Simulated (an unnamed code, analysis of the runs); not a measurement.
# Scatterers in a linear Pt chain, part 2 of 3

Wanted: T(E), conductance and thermopower of the chain with each of a few defects.

unnamed code; DFT PBE, plane waves, PAW; relaxation of a chain's period (the session's first sound run).

So far, transmission at the energy nearest the Fermi level, one spin: step 5 (the open system, 15 atoms, defect HH set into the chain) 1.01. Also channels at the energy nearest the Fermi level, one spin: step 3 (the perfect wire) 4.

### Step 6. Conductance and thermopower from T(E), 15 atoms

This step: Landauer integrals over the computed T(E), interpolated linearly between its energies (analysis of the runs above).

Conductance and thermopower are moments of T(E) over the thermal window; sliding the window along E stands for a gate that leaves T(E) rigid.

Numbers from this step:

| Property | Result |
| --- | --- |
| conductance at 300 K, interpolated from T(E) | 1.011 G₀ |
| thermopower at 300 K | 0.5530 μV/K |
| Lorenz number over L0 | 0.9955 |

T(E) held rigid; rough near sharp steps of T(E). The conductance at 300 K by shift of the leads' level:

shift of the leads' level (eV), conductance at 300 K (G₀) and a bar from the least value:
```
     -1.6       0.95 #####################
     -1.4       0.98 #########################
     -1.2       1.01 ############################
     -1.0       1.01 #############################
     -0.8       1.00 ###########################
     -0.6       1.00 ############################
     -0.4       1.02 ##############################
     -0.2       1.02 #############################
      0.0       1.01 #############################
      0.2       0.92 ###################
      0.4       0.76 
      0.6       0.86 ###########
      0.8       0.89 ###############
      1.0       0.89 ###############
      1.2       0.91 ##################
      1.4       0.93 ####################
      1.6       0.95 #####################
```

T(E) held rigid; rough near sharp steps of T(E). Table of thermopower at 300 K by shift of the leads' level:

| shift of the leads' level (eV) | thermopower at 300 K (μV/K) |
| --- | --- |
| -1.65 | -1.49 |
| -1.55 | -1.36 |
| -1.40 | -1.27 |
| -1.30 | -0.986 |
| -1.20 | -0.540 |
| -1.10 | -0.0569 |
| -0.95 | 0.460 |
| -0.85 | 0.487 |
| -0.75 | 0.213 |
| -0.65 | -0.837 |
| -0.50 | -1.84 |
| -0.40 | 3.10 |
| -0.30 | -0.0960 |
| -0.15 | 0.160 |
| -0.05 | 0.337 |
| 0.05 | 1.16 |
| 0.15 | 5.23 |
| 0.30 | 10.1 |
| 0.40 | -3.32 |
| 0.50 | -4.75 |
| 0.65 | -2.31 |
| 0.75 | -0.633 |
| 0.85 | 1.00 |
| 0.95 | -0.711 |
| 1.10 | -1.05 |
| 1.20 | -0.875 |
| 1.30 | -0.733 |
| 1.40 | -0.623 |
| 1.55 | -0.498 |
| 1.65 | -0.436 |

The two levels move by half the bias each and T(E) is held rigid. Table of current from the zero-bias T(E) by bias:

| bias (V) | current from the zero-bias T(E) (μA) |
| --- | --- |
| 0.000 | 0 |
| 0.100 | 7.83 |
| 0.200 | 15.6 |
| 0.300 | 23.4 |
| 0.400 | 31.0 |
| 0.500 | 38.4 |
| 0.600 | 45.5 |
| 0.700 | 52.5 |
| 0.800 | 59.3 |
| 0.900 | 66.3 |
| 1.000 | 73.6 |
| 1.100 | 81.0 |
| 1.200 | 88.3 |
| 1.300 | 95.5 |
| 1.400 | 103 |
| 1.500 | 110 |
| 1.600 | 117 |
| 1.700 | 125 |
| 1.800 | 132 |
| 1.900 | 139 |
| 2.000 | 147 |

By hand, Mott's formula: S = −(π²k²T/3e) d ln T/dE, and π²k²T/3e = 7.33 μV/K × eV at 300 K. The computed T is 1.01 at -0.075 eV and 1.01 at +0.065 eV, so d ln T/dE ≈ -0.0549 per eV and S ≈ 0.403 μV/K, against 0.553 from the integrals.

The thermopower is 0.553 μV/K. The Lorenz ratio is 1.00, where the Wiedemann-Franz law gives 1. Moving the level by up to 0.1 eV either way gives 0.25 to 2.6 μV/K.

### Step 7. Relaxing the junction, 17 atoms, defect CCCC set into the chain

This step: DFT PBE, plane waves, PAW; relaxation of a junction in a chain, ends held (unnamed code).

System of this step: linear Pt chain, CCCC set into the chain. The cell holds 17 atoms: 13 Pt and 4 C. Its edges and angles: a = 7.500 Å, b = 7.500 Å, c = 35.878 Å, α = 90.0°, β = 90.0°, γ = 90.0°. Regions: held atoms, 7 atoms (7 Pt); free atoms, 10 atoms (6 Pt and 4 C). Vacuum lies along a and b. The structure's axis is c.

10 atoms at the defect are free to relax, while 7 stay where the perfect chain has them, so that the ends still repeat as a lead.

Input file input.yaml:

```yaml
crystal:
  lattice:
    - [7.5, 0.0, 0.0]
    - [0.0, 7.5, 0.0]
    - [0.0, 0.0, 35.8781104026]
  atoms:
    - { symbol: Pt, position: [0.5, 0.5, 0.0] }
    - { symbol: Pt, position: [0.5, 0.5, 0.065541807] }
    - { symbol: Pt, position: [0.5, 0.5, 0.131083614] }
    - { symbol: Pt, position: [0.5, 0.5, 0.196625421] }
    - { symbol: Pt, position: [0.5, 0.5, 0.262167228] }
    - { symbol: Pt, position: [0.5, 0.5, 0.327709035] }
    - { symbol: Pt, position: [0.5, 0.5, 0.393250842] }
    - { symbol: Pt, position: [0.5, 0.5, 0.606749158] }
    - { symbol: Pt, position: [0.5, 0.5, 0.672290965] }
    - { symbol: Pt, position: [0.5, 0.5, 0.737832772] }
    - { symbol: Pt, position: [0.5, 0.5, 0.803374579] }
    - { symbol: Pt, position: [0.5, 0.5, 0.868916386] }
    - { symbol: Pt, position: [0.5, 0.5, 0.934458193] }
    - { symbol: C, position: [0.5, 0.5, 0.449385347] }
    - { symbol: C, position: [0.5, 0.5, 0.484782975] }
    - { symbol: C, position: [0.5, 0.5, 0.520180603] }
    - { symbol: C, position: [0.5, 0.5, 0.555578231] }
kpoints:
  mp_grid: { grid: [1, 1, 2] }
scf:
  occupations: { method: fermi_dirac, width: 0.05 }
hamiltonian:
  xc: pbe
relax:
  constraints: [{ sites: [0, 1, 2, 3, 10, 11, 12] }]
  f_tol: 0.03
  max_steps: 40
```

The run is started by

```sh
> dft run input.yaml --threads 4 --pin off --max-ram 8192MiB --backend cpu --events-out ev --progress --plain --runs-dir out
```

Run time: 18 s. Hardware: 4 threads of AMD EPYC 9R45, shared host; peak memory 2.9 GiB; 68 s of CPU time.

Step by step:

| step | energy less that of the first step (eV) | largest force component (eV/Å) |
| --- | --- | --- |
| 1 | 0.0000 | 2.9504 |
| 2 | -0.3314 | 1.5033 |
| 3 | -0.3657 | 0.7735 |
| 4 | -0.3665 | 0.4110 |
| 5 | -0.3715 | 0.0088 |
| 6 | -0.3715 | 0.0084 |

Forces are held to the 8 operations that the run works with; a distortion that breaks them can't arise in this run.

The atoms that moved most (Å):

| atom | dx | dy | dz | length |
| --- | --- | --- | --- | --- |
| C14 | 0.000 | 0.000 | -0.117 | 0.117 |
| C15 | 0.000 | 0.000 | -0.100 | 0.100 |
| C16 | 0.000 | 0.000 | -0.077 | 0.077 |
| Pt7 | 0.000 | 0.000 | 0.076 | 0.076 |
| Pt8 | 0.000 | 0.000 | -0.074 | 0.074 |
| C17 | 0.000 | 0.000 | -0.059 | 0.059 |
| Pt6 | 0.000 | 0.000 | 0.024 | 0.024 |
| Pt9 | 0.000 | 0.000 | -0.022 | 0.022 |

The relaxed structure:

```cif
data_structure
_symmetry_space_group_name_H-M 'P 1'
_symmetry_Int_Tables_number 1
_cell_length_a 7.5000
_cell_length_b 7.5000
_cell_length_c 35.8781
_cell_angle_alpha 90.000
_cell_angle_beta 90.000
_cell_angle_gamma 90.000
_cell_volume 2018.14
loop_
_atom_site_label
_atom_site_type_symbol
_atom_site_fract_x
_atom_site_fract_y
_atom_site_fract_z
_atom_site_occupancy
Pt1 Pt 0.50000 0.50000 0.00000 1
Pt2 Pt 0.50000 0.50000 0.06554 1
Pt3 Pt 0.50000 0.50000 0.13108 1
Pt4 Pt 0.50000 0.50000 0.19663 1
Pt5 Pt 0.50000 0.50000 0.26209 1
Pt6 Pt 0.50000 0.50000 0.32836 1
Pt7 Pt 0.50000 0.50000 0.39537 1
Pt8 Pt 0.50000 0.50000 0.60469 1
Pt9 Pt 0.50000 0.50000 0.67167 1
Pt10 Pt 0.50000 0.50000 0.73793 1
Pt11 Pt 0.50000 0.50000 0.80337 1
Pt12 Pt 0.50000 0.50000 0.86892 1
Pt13 Pt 0.50000 0.50000 0.93446 1
C14 C 0.50000 0.50000 0.44611 1
C15 C 0.50000 0.50000 0.48201 1
C16 C 0.50000 0.50000 0.51804 1
C17 C 0.50000 0.50000 0.55394 1
```

This step gave:

| Quantity | Value |
| --- | --- |
| energy at zero smearing | -163764.1505 eV |

The largest force component on a free atom ends at 0.008 eV/Å, under the limit of 0.03. The first C ends nearest to C at 1.29 Å and Pt at 1.82 Å.

### Step 8. Transmission, 17 atoms, defect CCCC set into the chain

This step: DFT PBE, plane waves, PAW; transmission of a junction in a chain (unnamed code).

The transmission is computed for this geometry in the same way.

Input file input.yaml:

```yaml
crystal:
  lattice:
    - [7.5, 0.0, 0.0]
    - [0.0, 7.5, 0.0]
    - [0.0, 0.0, 35.8781104026]
  atoms:
    - { symbol: Pt, position: [0.5, 0.5, 0.0] }
    - { symbol: Pt, position: [0.5, 0.5, 0.065541807] }
    - { symbol: Pt, position: [0.5, 0.5, 0.131083614] }
    - { symbol: Pt, position: [0.5, 0.5, 0.196625421] }
    - { symbol: Pt, position: [0.5, 0.5, 0.262088672] }
    - { symbol: Pt, position: [0.5, 0.5, 0.3283646395] }
    - { symbol: Pt, position: [0.5, 0.5, 0.3953682336] }
    - { symbol: Pt, position: [0.5, 0.5, 0.6046879063] }
    - { symbol: Pt, position: [0.5, 0.5, 0.6716721858] }
    - { symbol: Pt, position: [0.5, 0.5, 0.7379297575] }
    - { symbol: Pt, position: [0.5, 0.5, 0.803374579] }
    - { symbol: Pt, position: [0.5, 0.5, 0.868916386] }
    - { symbol: Pt, position: [0.5, 0.5, 0.934458193] }
    - { symbol: C, position: [0.5, 0.5, 0.4461140959] }
    - { symbol: C, position: [0.5, 0.5, 0.4820060515] }
    - { symbol: C, position: [0.5, 0.5, 0.5180422474] }
    - { symbol: C, position: [0.5, 0.5, 0.5539351346] }
kpoints:
  mp_grid: { grid: [1, 1, 4] }
scf:
  occupations: { method: fermi_dirac, width: 0.05 }
hamiltonian:
  xc: pbe
output:
  transmission:
    e_range: [-2, 2]
    de: 0.035
    kmesh: [1, 1]
    reduced_basis: true
    leads: [[12, 0]]
  dos: { projected: true, e_range: [-4, 3] }
  write_potential: true
  write_density: true
  volumetric_format: npy
```

Run time: 26 s. Hardware: 4 threads; peak memory 3.4 GiB.

This step gave:

```
energy at zero smearing                                      : -163764.1688 eV
transmission at the energy nearest the Fermi level, one spin : 1.955
step of the lead's Hamiltonian                               : 85.5 meV
conductance of the junction                                  : 1.955 G₀
```

Transmission, one spin against energy, zero at the Fermi level:

| energy (eV) | transmission, one spin |
| --- | --- |
| -2.00 | 1.63 |
| -1.90 | 1.59 |
| -1.79 | 1.57 |
| -1.69 | 1.56 |
| -1.58 | 1.57 |
| -1.48 | 1.59 |
| -1.37 | 1.61 |
| -1.23 | 1.63 |
| -1.12 | 1.63 |
| -1.02 | 1.62 |
| -0.92 | 1.59 |
| -0.81 | 1.57 |
| -0.70 | 1.55 |
| -0.60 | 1.56 |
| -0.49 | 1.60 |
| -0.39 | 1.66 |
| -0.28 | 1.75 |
| -0.18 | 1.85 |
| -0.07 | 1.92 |
| -0.01 | 1.96 |
| 0.07 | 1.98 |
| 0.17 | 1.99 |
| 0.28 | 2.00 |
| 0.38 | 2.00 |
| 0.41 | 2.00 |
| 0.48 | 2.00 |
| 0.59 | 1.94 |
| 0.69 | 1.56 |
| 0.80 | 0.680 |
| 0.91 | 0.0895 |
| 1.01 | 0.00108 |
| 1.11 | 0.00103 |
| 1.22 | 9.9e-4 |
| 1.36 | 9.5e-4 |
| 1.47 | 9.3e-4 |
| 1.57 | 9.2e-4 |
| 1.68 | 9.0e-4 |
| 1.78 | 8.9e-4 |
| 1.89 | 8.9e-4 |
| 1.99 | 8.8e-4 |

The open channels of the lead, one spin by energy, zero at the Fermi level:

| energy (eV) | open channels of the lead, one spin |
| --- | --- |
| -2.000 | 3 |
| -1.790 | 3 |
| -1.615 | 4 |
| -1.405 | 6 |
| -1.195 | 6 |
| -0.985 | 6 |
| -0.810 | 6 |
| -0.600 | 6 |
| -0.390 | 4 |
| -0.215 | 4 |
| -0.005 | 4 |
| 0.205 | 4 |
| 0.415 | 3 |
| 0.590 | 3 |
| 0.800 | 3 |
| 1.010 | 1 |
| 1.185 | 1 |
| 1.395 | 1 |
| 1.605 | 1 |
| 1.815 | 1 |

Projected DOS an atom over height of the atomic layer and energy from the Fermi level.  broadened by a Gaussian of 0.15 eV, since few k-points sample the long cell.

Ten even steps from '0' (0.01 states/eV) to '9' (6.03 states/eV), each cell a mean:
```
10000000000000000
00000000000000000
11111000000001111
12112110000112112
22223210000123222
22222220000222222
31222320000232221
63355640000465533
76576790000976756
56656590000956566
56656880000886566
67768940000498677
67866410000146687
33332210000122333
11111110000111111
10101010000101010
11111110000111111
12121210000121212
11111110000111111
11111120000211111
21112220000222111
21343310000133431
```
Columns: height of the atomic layer (Å) from 0 to 33.5 (not evenly spaced); rows upwards: energy from the Fermi level (eV) from -3.98 to 1.47.

The conductance is 1.95 G₀, with 4 channels a spin open in the lead. The lead's Hamiltonian steps by 85.5 meV, which the program calls too much for a lead.

### Step 9. Conductance and thermopower from T(E), 17 atoms

This step: Landauer integrals over the computed T(E), interpolated linearly between its energies (analysis of the runs above).

Numbers from this step:

```
conductance at 300 K, interpolated from T(E) : 1.954 G₀
thermopower at 300 K                         : -1.476 μV/K
Lorenz number over L0                        : 0.9952
```

T(E) held rigid; rough near sharp steps of T(E). Conductance at 300 K against shift of the leads' level:

| shift of the leads' level (eV) | conductance at 300 K (G₀) |
| --- | --- |
| -1.65 | 1.56 |
| -1.55 | 1.57 |
| -1.45 | 1.59 |
| -1.40 | 1.60 |
| -1.30 | 1.62 |
| -1.20 | 1.63 |
| -1.10 | 1.63 |
| -1.00 | 1.61 |
| -0.90 | 1.59 |
| -0.85 | 1.58 |
| -0.75 | 1.56 |
| -0.65 | 1.56 |
| -0.55 | 1.58 |
| -0.45 | 1.63 |
| -0.35 | 1.70 |
| -0.30 | 1.74 |
| -0.20 | 1.83 |
| -0.10 | 1.90 |
| 0.00 | 1.95 |
| 0.10 | 1.98 |
| 0.20 | 2.00 |
| 0.25 | 2.00 |
| 0.35 | 2.00 |
| 0.45 | 2.00 |
| 0.55 | 1.96 |
| 0.65 | 1.73 |
| 0.75 | 1.11 |
| 0.80 | 0.715 |
| 0.90 | 0.159 |
| 1.00 | 0.00918 |

T(E) held rigid; rough near sharp steps of T(E). Table of thermopower at 300 K by shift of the leads' level:

| shift of the leads' level (eV) | thermopower at 300 K (μV/K) |
| --- | --- |
| -1.65 | -0.281 |
| -1.60 | -0.566 |
| -1.50 | -0.917 |
| -1.45 | -0.958 |
| -1.35 | -0.796 |
| -1.30 | -0.613 |
| -1.20 | -0.106 |
| -1.15 | 0.182 |
| -1.10 | 0.465 |
| -1.00 | 0.929 |
| -0.95 | 1.06 |
| -0.85 | 1.03 |
| -0.80 | 0.842 |
| -0.70 | 0.107 |
| -0.65 | -0.412 |
| -0.60 | -0.999 |
| -0.50 | -2.22 |
| -0.45 | -2.77 |
| -0.35 | -3.51 |
| -0.30 | -3.64 |
| -0.20 | -3.33 |
| -0.15 | -2.94 |
| -0.05 | -1.96 |
| 0.00 | -1.48 |
| 0.05 | -1.06 |
| 0.15 | -0.483 |
| 0.20 | -0.299 |
| 0.30 | -0.0855 |
| 0.35 | -0.0271 |
| 0.45 | 0.445 |
| 0.50 | 1.44 |
| 0.55 | 3.82 |
| 0.65 | 17.5 |
| 0.70 | 31.2 |
| 0.80 | 74.4 |
| 0.85 | 106 |
| 0.95 | 241 |
| 1.00 | 336 |

The two levels move by half the bias each and T(E) is held rigid. The current from the zero-bias T(E) by bias:

| bias (V) | current from the zero-bias T(E) (μA) |
| --- | --- |
| 0.000 | 0 |
| 0.100 | 15.1 |
| 0.200 | 30.2 |
| 0.300 | 45.2 |
| 0.400 | 60.1 |
| 0.500 | 74.9 |
| 0.600 | 89.4 |
| 0.700 | 104 |
| 0.800 | 118 |
| 0.900 | 132 |
| 1.000 | 146 |
| 1.100 | 160 |
| 1.200 | 174 |
| 1.300 | 187 |
| 1.400 | 199 |
| 1.500 | 210 |
| 1.600 | 220 |
| 1.700 | 228 |
| 1.800 | 235 |
| 1.900 | 241 |
| 2.000 | 248 |

The thermopower is -1.48 μV/K. The Lorenz ratio is 1.00, where the Wiedemann-Franz law gives 1. Moving the level by up to 0.1 eV either way gives -2.5 to -0.73 μV/K.

### Step 10. Relaxation of the scattering region, 13 atoms, defect one Pt replaced by Se

This step: DFT PBE, plane waves, PAW; relaxation of a junction in a chain, ends held (unnamed code).

System of this step: linear Pt chain, one Pt replaced by Se. The cell holds 13 atoms: 12 Pt and 1 Se. Cell: a = 7.500 Å, b = 7.500 Å, c = 30.282 Å, α = 90.0°, β = 90.0°, γ = 90.0°. Regions: held atoms, 7 atoms (7 Pt); free atoms, 6 atoms (5 Pt and 1 Se). Vacuum lies along a and b. The structure's axis is c.

6 atoms at the defect are free to relax, while 7 stay where the perfect chain has them, so that the ends still repeat as a lead.

Input file input.yaml:

```yaml
crystal:
  lattice:
    - [7.5, 0.0, 0.0]
    - [0.0, 7.5, 0.0]
    - [0.0, 0.0, 30.2817104026]
  atoms:
    - { symbol: Pt, position: [0.5, 0.5, 0.0] }
    - { symbol: Pt, position: [0.5, 0.5, 0.077654669] }
    - { symbol: Pt, position: [0.5, 0.5, 0.155309337] }
    - { symbol: Pt, position: [0.5, 0.5, 0.232964006] }
    - { symbol: Pt, position: [0.5, 0.5, 0.310618674] }
    - { symbol: Pt, position: [0.5, 0.5, 0.388273343] }
    - { symbol: Se, position: [0.5, 0.5, 0.461172666] }
    - { symbol: Pt, position: [0.5, 0.5, 0.534071989] }
    - { symbol: Pt, position: [0.5, 0.5, 0.611726657] }
    - { symbol: Pt, position: [0.5, 0.5, 0.689381326] }
    - { symbol: Pt, position: [0.5, 0.5, 0.767035994] }
    - { symbol: Pt, position: [0.5, 0.5, 0.844690663] }
    - { symbol: Pt, position: [0.5, 0.5, 0.922345331] }
kpoints:
  mp_grid: { grid: [1, 1, 2] }
scf:
  occupations: { method: fermi_dirac, width: 0.05 }
hamiltonian:
  xc: pbe
relax:
  constraints: [{ sites: [0, 1, 2, 3, 10, 11, 12] }]
  f_tol: 0.03
  max_steps: 40
```

Elapsed: 9.7 s, on 4 threads; peak memory 2.4 GiB.

Relaxation path:

| step | energy less that of the first step (eV) | largest force component (eV/Å) |
| --- | --- | --- |
| 1 | 0.0000 | 0.3113 |
| 2 | -0.0156 | 0.1727 |
| 3 | -0.0172 | 0.0185 |
| 4 | -0.0172 | 0.0183 |

The atoms that moved most (Å):

| atom | dx | dy | dz | length |
| --- | --- | --- | --- | --- |
| Pt9 | 0.000 | 0.000 | 0.040 | 0.040 |
| Pt8 | 0.000 | 0.000 | 0.035 | 0.035 |
| Pt10 | 0.000 | 0.000 | 0.027 | 0.027 |
| Se7 | 0.000 | 0.000 | 0.012 | 0.012 |
| Pt5 | 0.000 | 0.000 | -0.012 | 0.012 |
| Pt6 | 0.000 | 0.000 | -0.010 | 0.010 |

Numbers from this step:

```yaml
energy_at_zero_smearing: -155714.4257 eV
```

The largest force component on a free atom ends at 0.018 eV/Å, under the limit of 0.03. Se ends nearest to Pt at 2.23 Å and Pt at 2.23 Å.

(Continued in part 3 of 3.)

[Logs are printed without paths, hosts, clocks, repeated set-up lines and the standing remarks that a program may print on its own settings, such as how far it seeks lower states.]

[Hosts, paths, dates, database ids (printed as entryN), source tags and the programs' standing remarks are cut or masked in the printed files.]
